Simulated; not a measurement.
## Cl-SnSn-Cl chair bilayer, AA: dipole of the cell against applied field, fitted and tested on a withheld row

System: Cl-SnSn-Cl chair bilayer, AA, 4 Cl and 4 Sn in the cell. Cell as run: a = 4.858, b = 4.858, c = 31.291 Å, angles 90.0, 90.0, 120.0°, 8 atoms. From the study “Cl-SnSn-Cl chair bilayer (AA) in a perpendicular field”.

Method: plane-wave DFT, PBE-D3(BJ), built-in PAW; response to a field along the normal, atoms held. The program's warnings: xc potential rough in thin density. There is no gap over 0.03 eV, with or without the field. The field series itself is without spin-orbit coupling.

Results; the value marked ? is withheld:

```csv
applied field (V/Å),dipole of the cell (e·Å)
-0.2,-0.2821
-0.1,-0.1440
0,0.0000
0.1,0.1440
0.2,0.2821
0.35,?
```

Q: Choose a law, fit it, and give the withheld dipole of the cell (applied field = 0.35 V/Å).

**Law.** In a weak field the induced dipole is proportional to the field, so the points should lie on a straight line whose intercept is the permanent dipole. In symbols, p = c0 + c1 F, with dipole of the cell in e·Å.

**Fit.** Least squares on 5 rows: the means are -5.5511e-18 for F and 0 for the value; the sums about the means are Sxx = 0.1 and Sxy = 0.14164. So c1 = Sxy/Sxx = 1.4164 and c0 = 0 − c1 × (-5.5511e-18) = 0.

| applied field (V/Å) | computed | fit | computed − fit |
| --- | --- | --- | --- |
| -0.2 | -0.2821 | -0.28328 | 0.00118 |
| -0.1 | -0.1440 | -0.14164 | -0.00236 |
| 0 | 0.0000 | 0.00000 | 0.00000 |
| 0.1 | 0.1440 | 0.14164 | 0.00236 |
| 0.2 | 0.2821 | 0.28328 | -0.00118 |

The slope, 1.42 e Å²/V, is the response of the cell; times 14.40 eV Å it is a polarisability volume α of 20.4 Å³. Over the cell's area of 20.44 Å², 4πα/A = 12.5 Å, which in a slab model is d (1 − 1/ε).

**Prediction.** At applied field = 0.35 V/Å the law predicts 0.49574 e·Å. The computed value is 0.4817 e·Å, 0.01404 below the prediction (2.8 % of it). The row lies beyond the fitted rows, so this is an extrapolation. The miss is 8.4 times the rms residual of the fit, 0.00167.

So the prediction fails: the law follows the fitted rows but not this one.

Measured cost of this study's runs, whether or not they are used above (PBE-D3(BJ), SnCl, 8 atoms, k-mesh 12×12×1, cutoff 420 eV), all on 4 threads of Arm Neoverse V1, shared host:

| run | runs | wall time |
| --- | --- | --- |
| SCF, bands and DOS | 2 | 68 to 78 s each |
| SCF and bands | 4 | 53 to 55 s each |

[Logs are printed without paths, hosts, clocks, repeated set-up lines and the standing remarks that a program may print on its own settings, such as how far it seeks lower states.]

[Hosts, paths, dates, database ids (printed as entryN), source tags and the programs' standing remarks are cut or masked in the printed files.]

[Maps of the electrostatic potential energy from the program leave out the sawtooth potential of an applied field or a dipole correction, so their vacuum need not be flat; planar profiles and work functions include it.]
